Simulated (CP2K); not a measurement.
# Core excitations of difluoromethane

Aim: the absorption lines of gas-phase difluoromethane (C K and F K edges), atom by atom, and how they depend on functional, basis and the core-level correction.

Calculated with CP2K 2026.2; linear-response TDDFT with core-valence separation, all-electron GAPW.

**1. Set-up**

Bond lengths: F1–C2 1.354 Å, C2–F3 1.354 Å, C2–H4 1.092 Å, C2–H5 1.092 Å. Angles: F1–C2–F3 107.1°, F1–C2–H4 109.5°, F1–C2–H5 109.5°, F3–C2–H4 109.5°, F3–C2–H5 109.5°, H4–C2–H5 111.5°.

**2. Geometry**

The start structure is a rough guess, built from the bonding pattern.

run.inp

```
&GLOBAL
  PROJECT mol
  RUN_TYPE GEO_OPT
  PRINT_LEVEL LOW
  PREFERRED_DIAG_LIBRARY SCALAPACK
&END GLOBAL
&MOTION
  &GEO_OPT
    OPTIMIZER BFGS
    MAX_ITER 60
    MAX_FORCE 6.0E-4
    MAX_DR 6.0E-3
    RMS_DR 3.0E-3
  &END GEO_OPT
&END MOTION
&FORCE_EVAL
  &DFT
    BASIS_SET_FILE_NAME BASIS_MOLOPT_UZH
    POTENTIAL_FILE_NAME POTENTIAL_UZH
    CHARGE 0
    &MGRID
      CUTOFF 320
      REL_CUTOFF 40
    &END MGRID
    &SCF
      EPS_SCF 1.0E-6
      MAX_SCF 60
    &END SCF
    &XC
      &XC_FUNCTIONAL PBE
      &END XC_FUNCTIONAL
    &END XC
  &END DFT
  &SUBSYS
    &CELL
      ABC 10 10 10
      PERIODIC XYZ
    &END CELL
    &TOPOLOGY
      &CENTER_COORDINATES
      &END CENTER_COORDINATES
    &END TOPOLOGY
    &COORD
      F    -1.066500   -0.758200   -0.069000
      C    -0.002300    0.075600    0.008300
      F     1.110400   -0.689800   -0.090300
      H    -0.008900    0.587800    0.972500
      H    -0.032700    0.784500   -0.821500
    &END COORD
    &KIND F
      BASIS_SET TZV2P-MOLOPT-PBE-GTH-q7
      POTENTIAL GTH-PBE-q7
    &END KIND
    &KIND C
      BASIS_SET TZV2P-MOLOPT-PBE-GTH-q4
      POTENTIAL GTH-PBE-q4
    &END KIND
    &KIND H
      BASIS_SET TZV2P-MOLOPT-PBE-GTH-q1
      POTENTIAL GTH-PBE-q1
    &END KIND
  &END SUBSYS
&END FORCE_EVAL
```

Command:

```bash
$ OMP_NUM_THREADS=2 cp2k.psmp -i run.inp -o run.out
```

Numbers of over 12 decimals in the logs are rounded to 6 here.

What it wrote:

```text
 [... set-up and first SCF ...]
    12 DIIS/Diag.  0.11E-05    0.3     0.00000053       -55.3594075695 -2.69E-11
  *** SCF run converged in    12 steps ***
  Electronic density on regular grids:        -20.0000026808       -0.0000026808
  Core density on regular grids:               19.9999999993       -0.0000000007
  Total charge density on r-space grids:       -0.0000026815
  Total charge density g-space grids:          -0.0000026815
  Overlap energy of the core charge distribution:               6.16343e-07
[...]
Total charge density on r-space grids:       -0.0000071825
  Total charge density g-space grids:          -0.0000071825
  Overlap energy of the core charge distribution:               5.02678e-07
  Self energy of the core charge distribution:               -144.850881
  Core Hamiltonian energy:                                     41.339805
  Hartree energy:                                              59.905924
  Exchange-correlation energy:                                -11.756031
  Total energy:                                               -55.361183
 ENERGY| Total FORCE_EVAL ( QS ) energy [hartree]            -55.361183
```

Wall time 68 s (2 threads of Arm Neoverse V1, shared host); peak memory 0.57 GiB.

The optimisation converged. Bond lengths (Å): F1–C2 1.380, C2–F3 1.380, C–H 1.099.

**3. C K edge, PBEh(45%), aug-cc-pVTZ**

One atom of each bonding pattern is excited: C2 (bonded to 2 F and 2 H).

run.inp

```
&GLOBAL
  PROJECT mol
  RUN_TYPE ENERGY
  PRINT_LEVEL LOW
  PREFERRED_DIAG_LIBRARY SCALAPACK
&END GLOBAL
&FORCE_EVAL
  &DFT
    BASIS_SET_FILE_NAME EMSL_BASIS_SETS
    POTENTIAL_FILE_NAME POTENTIAL
    AUTO_BASIS RI_XAS MEDIUM
    CHARGE 0
    &MGRID
      CUTOFF 300
      REL_CUTOFF 50
      NGRIDS 5
    &END MGRID
    &QS
      METHOD GAPW
    &END QS
    &POISSON
      PERIODIC NONE
      PSOLVER WAVELET
    &END POISSON
    &SCF
      SCF_GUESS ATOMIC
      EPS_SCF 1.0E-07
      MAX_SCF 60
    &END SCF
    &XC
      &XC_FUNCTIONAL
        &HYB_GGA_XC_PBEH
          _BETA 0.45
        &END HYB_GGA_XC_PBEH
      &END XC_FUNCTIONAL
      &HF
        FRACTION 0.45
        &MEMORY
          MAX_MEMORY 3000
        &END MEMORY
      &END HF
    &END XC
    &XAS_TDP
      &DONOR_STATES
        DEFINE_EXCITED BY_INDEX
        ATOM_LIST 2
        STATE_TYPES 1s
        N_SEARCH 3
        LOCALIZE
      &END DONOR_STATES
      TAMM_DANCOFF T
      N_EXCITED 30
      GRID C 150 200
      &KERNEL
        RI_REGION 3
        &XC_FUNCTIONAL
          &HYB_GGA_XC_PBEH
            _BETA 0.45
          &END HYB_GGA_XC_PBEH
        &END XC_FUNCTIONAL
        &EXACT_EXCHANGE
          FRACTION 0.45
        &END EXACT_EXCHANGE
      &END KERNEL
    &END XAS_TDP
    &LOCALIZE
    &END LOCALIZE
  &END DFT
  &SUBSYS
    &CELL
      ABC 11 11 11
      PERIODIC NONE
    &END CELL
    &TOPOLOGY
      &CENTER_COORDINATES
      &END CENTER_COORDINATES
    &END TOPOLOGY
    &COORD
      F    -1.087561   -0.766770   -0.062993
      C    -0.003536    0.084496    0.007297
      F     1.144407   -0.677105   -0.069690
      H    -0.020691    0.594701    0.980967
      H    -0.032618    0.764678   -0.855582
    &END COORD
    &KIND F
      BASIS_SET aug-cc-pVTZ
      POTENTIAL ALL
    &END KIND
    &KIND C
      BASIS_SET aug-cc-pVTZ
      POTENTIAL ALL
    &END KIND
    &KIND H
      BASIS_SET aug-cc-pVTZ
      POTENTIAL ALL
    &END KIND
  &END SUBSYS
&END FORCE_EVAL
```

What it wrote:

```text
[banner, memory and clock lines left out]
 [... set-up lines ...]
 [... banner ...]
 TOTAL NUMBERS AND MAXIMUM NUMBERS
  Total number of            - Atomic kinds:                                   3
                             - Atoms:                                          5
                             - Shell sets:                                    57
                             - Shells:                                        60
                             - Primitive Cartesian functions:                 88
                             - Cartesian basis functions:                    215
                             - Spherical basis functions:                    184
  Maximum angular momentum of the orbital basis functions:                     3
 SCF PARAMETERS         Density guess:                                    ATOMIC
                        max_scf:                                              60
                        max_scf_history:                                       0
                        max_diis:                                              4
                        eps_scf:                                        1.00E-07
                        eps_scf_history:                                0.00E+00
                        eps_diis:                                       1.00E-01
                        eps_eigval:                                     1.00E-05
                        level_shift [a.u.]:                             0.000000
                        Mixing method:                           DIRECT_P_MIXING
                        No outer SCF
 Extrapolation method: initial_guess
 Number of electrons:                                                         26
 Number of occupied orbitals:                                                 13
 Number of molecular orbitals:                                                13
 Number of orbital functions:                                                184
 Number of independent orbital functions:                                    184
 SCF WAVEFUNCTION OPTIMIZATION
  Step     Update method      Time    Convergence         Total energy    Change
     1 P_Mix/Diag. 0.40E+00   12.3     0.21954515      -239.1384829632 -2.39E+02
     2 P_Mix/Diag. 0.40E+00    1.9     0.14046175      -238.9565524563  1.82E-01
     3 P_Mix/Diag. 0.40E+00    1.9     0.10274563      -238.8887570845  6.78E-02
     4 P_Mix/Diag. 0.40E+00    1.9     0.07292017      -238.8638714566  2.49E-02
     5 DIIS/Diag.  0.71E-02    1.9     0.06168142      -238.8548224154  9.05E-03
     6 DIIS/Diag.  0.23E-02    1.9     0.00222399      -238.8500360176  4.79E-03
     7 DIIS/Diag.  0.81E-02    1.8     0.00310846      -238.8499459375  9.01E-05
     8 DIIS/Diag.  0.22E-03    1.9     0.00039405      -238.8500454427 -9.95E-05
     9 DIIS/Diag.  0.27E-03    1.9     0.00025906      -238.8500453910  5.17E-08
    10 DIIS/Diag.  0.26E-04    1.9     0.00000352      -238.8500454908 -9.98E-08
    11 DIIS/Diag.  0.16E-04    1.9     0.00000209      -238.8500454910 -2.72E-10
    12 DIIS/Diag.  0.33E-05    1.9     0.00000059      -238.8500454911 -1.07E-10
    13 DIIS/Diag.  0.12E-05    1.9     0.00000024      -238.8500454911 -4.04E-12
    14 DIIS/Diag.  0.14E-06    1.9     0.00000002      -238.8500454911 -1.25E-12
  *** SCF run converged in    14 steps ***
  Electronic density on regular grids:        -19.9183701002        6.0816298998
  Core density on regular grids:               26.0000000000        0.0000000000
  Hard and soft densities (Lebedev):         -114.0216442629     -107.9400141672
  Total Rho_soft + Rho1_hard - Rho1_soft      -26.0000001960
  Total charge density (r-space):              -0.0000001960
  Total Rho_soft + Rho0_soft (g-space):        -0.0000002383
  Overlap energy of the core charge distribution:               1.39067e-06
  Self energy of the core charge distribution:               -241.060474
  Core Hamiltonian energy:                                    -15.794754
  Hartree energy:                                              60.637616
  Exchange-correlation energy:                                 -6.690612
  Hartree-Fock Exchange energy:                               -11.692652
  GAPW| Exc from hard and soft atomic rho1:                    -8.464137
  GAPW| local Eh = 1 center integrals:                        -15.785035
  Total energy:                                              -238.850045
  !===========================================================================!
  !                              XAS TDP                                      !
  !    Starting TDDFPT driven X-rays absorption spectroscopy calculations     !
  !===========================================================================!
  # Create and initialize the XAS_TDP environment
 LOCALIZE| The spread relative to a set of orbitals is computed
 LOCALIZE| Orbitals to be localized: Those with index between          1 and        3
 LOCALIZE| Spread defined by the Berry phase operator
 LOCALIZE| Optimal unitary transformation generated by Jacobi algorithm
  XAS_TDP| Reference calculation: Restricted Closed-Shell Kohn-Sham
  XAS_TDP| Tamm-Dancoff Approximation (TDA): On
  XAS_TDP| Transition Dipole Representation: VELOCITY
  XAS_TDP| EPS_PGF_XAS: 1.0E-05 (= EPS_PGF_ORB)
  XAS_TDP| EPS_FILTER: 1.0E-10
  XAS_TDP| Radial Grid(s) Info: Kind,  na,  nr
                                   C, 150, 200
  XAS_TDP| RI Region's Radius:  3.00 Ang
  XAS_TDP| XC Kernel Functional(s) used for the kernel:
 [... set-up lines ...]
  XAS_TDP| Exact Exchange Kernel: Yes
  EXACT_EXCHANGE| Scale: 0.450
  EXACT_EXCHANGE| Potential : Coulomb
  EXACT_EXCHANGE| EPS_SCREENING: 1.0E-08
  XAS_TDP| Overlap matrix occupation:  1.00
  # Localizing core orbitals for better identification
    Spread Functional     sum_in -w_i ln(|z_in|^2)    sum_in w_i(1-|z_in|^2)
                          sum_in w_i(1-|z_in|^2)/n
    Initial Spread (Berry) :                 1.8318068755        1.7691662426
                                             0.5897220809
    Localization by iterative Jacobi rotation
    Localization  for spin   1 converged in      1 iterations
    Spread Functional     sum_in -w_i ln(|z_in|^2)    sum_in w_i(1-|z_in|^2)
                          sum_in w_i(1-|z_in|^2)/n
    Total Spread (Berry) :                   0.1821033408        0.1819026947
                                             0.0606342316
  # Diagonalize localized MOs wrt the KS matrix in the subspace of each excited
    atom for better donor state identification.
  # Assign the relevant subset of the    3  lowest energy MOs to excited atoms
                    Associated    Associated        Distance to   MO spread (Ang^2)
  Spin  MO index    atom index     atom kind    MO center (Ang)   -w_i ln(|z_ij|^2)
     1         3             2             C          1.899E-04           2.756E-02
  # Integrating the xc kernel on the atomic grids ...
      Excited atom, natoms in RI_REGION:
                 2                    5
  # Computing the RI 3-center Coulomb integrals ...
  # Computing the RI 3-center Exchange integrals for batch    1(/   1) of 1 atoms of kind: C
  # Start of calculations for donor state of type 1s for atom   2 of kind C
    The following localized MO(s) have been associated with the donor state(s)
    based on the overlap with the components of a minimal STO basis:
                                             Spin   MO index     overlap(sum)
                                                1          3          1.00335
    The next best overlap for spin 1 is 0.00000 for MO with index    1
    Mulliken population analysis retricted to the associated MO(s) yields:
                                                  Spin  MO index     charge
                                                     1         3      1.004
    Calculations done:
    First singlet XAS excitation energy (eV):                286.915494
  !===========================================================================!
  !     End of TDDFPT driven X-rays absorption spectroscopy calculations      !
  !===========================================================================!
 ENERGY| Total FORCE_EVAL ( QS ) energy [hartree]           -238.850045
```

Wall time 44 s (2 threads); peak memory 1.9 GiB; 78 s of CPU time.

184 basis functions. The leading line of an atom is its first one with 35 % of the strongest within 2.5 eV of its lowest line over the strength cut. The first lines with a strength over 0.0015, states within 0.01 eV together:

```tsv
atom	energy (eV)	states	strength, one atom
C2 (bonded to 2 F and 2 H)	286.92	1	0.0664
	287.33	1	0.0503
	288.39	1	0.0042
	288.47	1	0.0348
	290.14	1	0.0132
	290.23	1	0.0158
	290.73	1	0.0187
```

On this uncorrected scale the thresholds (GW2X ionisation energy less its shift, from the run below) lie at C2 290.4 eV; lines above them are discretised continuum.

Broadened with Gaussians of full width 0.5 eV, alike atoms added (oscillator strength per eV; rows of zeros left out):

```tsv
E (eV)	sum
286.25	0.001
286.50	0.019
286.75	0.094
287.00	0.143
287.25	0.124
287.50	0.072
287.75	0.014
288.00	0.008
288.25	0.045
288.50	0.071
288.75	0.029
289.00	0.003
289.75	0.007
290.00	0.036
290.25	0.054
290.50	0.040
290.75	0.041
291.00	0.020
291.25	0.005
291.50	0.007
291.75	0.009
292.00	0.005
292.25	0.006
292.50	0.009
292.75	0.007
293.00	0.003
293.25	0.001
293.50	0.007
293.75	0.020
294.00	0.014
294.25	0.004
294.50	0.011
294.75	0.029
295.00	0.031
295.25	0.031
295.50	0.030
295.75	0.013
296.00	0.002
296.25	0.001
296.50	0.002
296.75	0.003
297.00	0.007
297.25	0.005
297.50	0.001
297.75	0.006
298.00	0.015
298.25	0.010
298.50	0.002
298.75	0.001
299.00	0.001
299.25	0.001
299.75	0.001
300.00	0.006
300.25	0.007
300.50	0.004
300.75	0.004
```

**4. GW2X correction, C K edge**

Changed: GW2X switched on. The orbitals of the earlier run with this functional and basis are copied in, so most of the SCF is skipped.

run.inp: that of step 3 with these lines changed.

```diff
@@ -25,3 +25,3 @@
     &SCF
-      SCF_GUESS ATOMIC
+      SCF_GUESS RESTART
       EPS_SCF 1.0E-07
@@ -64,2 +64,4 @@
       &END KERNEL
+      &GW2X
+      &END GW2X
     &END XAS_TDP
```

What it wrote:

```text
 [... SCF ...]
 Total energy:                                              -238.850045
 [...]
  # Start of calculations for donor state of type 1s for atom   2 of kind C
    The following localized MO(s) have been associated with the donor state(s)
    based on the overlap with the components of a minimal STO basis:
                                             Spin   MO index     overlap(sum)
                                                1          3          1.00335
    The next best overlap for spin 1 is 0.00000 for MO with index    1
    Mulliken population analysis retricted to the associated MO(s) yields:
                                                  Spin  MO index     charge
                                                     1         3      1.004
    - GW2X correction for donor MO with spin  1 and MO index    3:
                             iteration                convergence (eV)
                                     1                       11.193252
                                     2                        1.631989
                                     3                        0.020160
                                     4                       -0.000003
      Final GW2X shift for this donor MO (eV):   6.215260
    Calculations done:
    First singlet XAS excitation energy (eV):                293.130756
    Ionization potentials for XPS (GW2X):                    296.570738
  !===========================================================================!
  !     End of TDDFPT driven X-rays absorption spectroscopy calculations      !
  !===========================================================================!
 ENERGY| Total FORCE_EVAL ( QS ) energy [hartree]           -237.986316
```

The job ended after 21 s (2 threads; peak memory 2 GiB; 36 s of CPU time).

The closing ENERGY line (-237.986 Ha) differs from the SCF total energy (-238.850 Ha); it is printed after the GW2X step and isn't used here.

Against PBEh(45%) in aug-cc-pVTZ, the leading line moves by +6.21 eV, to 293.13 eV.

```tsv
atom	GW2X shift (eV)	core ionisation energy (eV)	leading line (eV)	term value (eV)
C2	6.22	296.57	293.13	3.44
```

**5. F K edge, PBEh(45%), aug-cc-pVTZ**

One atom of each bonding pattern is excited: F1 (bonded to C), counted 2 times.

run.inp: that of step 4 with these lines changed.

```diff
@@ -45,3 +45,3 @@
         DEFINE_EXCITED BY_INDEX
-        ATOM_LIST 2
+        ATOM_LIST 1
         STATE_TYPES 1s
@@ -52,3 +52,3 @@
       N_EXCITED 30
-      GRID C 150 200
+      GRID F 150 200
       &KERNEL
@@ -64,4 +64,2 @@
       &END KERNEL
-      &GW2X
-      &END GW2X
     &END XAS_TDP
```

What it wrote:

```text
 [... SCF ...]
 Total energy:                                              -238.850045
 [...]
  # Start of calculations for donor state of type 1s for atom   1 of kind F
    The following localized MO(s) have been associated with the donor state(s)
    based on the overlap with the components of a minimal STO basis:
                                             Spin   MO index     overlap(sum)
                                                1          2          0.99899
    The next best overlap for spin 1 is 0.00000 for MO with index    1
    Mulliken population analysis retricted to the associated MO(s) yields:
                                                  Spin  MO index     charge
                                                     1         2      0.999
    Calculations done:
    First singlet XAS excitation energy (eV):                683.045776
  !===========================================================================!
  !     End of TDDFPT driven X-rays absorption spectroscopy calculations      !
  !===========================================================================!
 ENERGY| Total FORCE_EVAL ( QS ) energy [hartree]           -238.850045
```

Wall time 19 s (2 threads); peak memory 1.8 GiB; 33 s of CPU time.

184 basis functions. The leading line of an atom is its first one with 35 % of the strongest within 2.5 eV of its lowest line over the strength cut. The first lines with a strength over 0.0015, states within 0.01 eV together:

```tsv
atom	energy (eV)	states	strength, one atom
F1 (bonded to C), 2 alike	683.05	1	0.0300
	683.93	1	0.0031
	684.47	1	0.0076
	685.41	1	0.0113
	686.56	1	0.0052
	687.28	1	0.0055
	687.73	1	0.0058
```

On this uncorrected scale the thresholds (GW2X ionisation energy less its shift, from the run below) lie at F1 685.8 eV; lines above them are discretised continuum.

Broadened with Gaussians of full width 0.5 eV, alike atoms added (oscillator strength per eV; rows of zeros left out):

```tsv
E (eV)	sum
682.50	0.004
682.75	0.043
683.00	0.110
683.25	0.071
683.50	0.013
683.75	0.009
684.00	0.013
684.25	0.020
684.50	0.029
684.75	0.013
685.00	0.008
685.25	0.032
685.50	0.039
685.75	0.012
686.00	0.002
686.25	0.009
686.50	0.022
686.75	0.017
687.00	0.014
687.25	0.024
687.50	0.025
687.75	0.026
688.00	0.015
688.25	0.004
688.50	0.001
689.50	0.004
689.75	0.008
690.00	0.012
690.25	0.021
690.50	0.019
690.75	0.010
691.00	0.008
691.25	0.014
691.50	0.009
691.75	0.004
692.00	0.004
692.25	0.002
692.50	0.001
692.75	0.001
693.00	0.001
693.25	0.002
693.50	0.007
693.75	0.008
694.00	0.007
694.25	0.009
694.50	0.012
694.75	0.023
695.00	0.023
695.25	0.017
695.50	0.025
695.75	0.013
696.00	0.002
696.75	0.001
```

(Continued in part 2 of 3.)

[Banner, clock and machine lines of the logs are left out without a mark of their own.]

[Logs are printed without paths, hosts, clocks, repeated set-up lines and the standing remarks that a program may print on its own settings, such as how far it seeks lower states.]

[Hosts, paths, dates, database ids (printed as entryN), source tags and the programs' standing remarks are cut or masked in the printed files.]
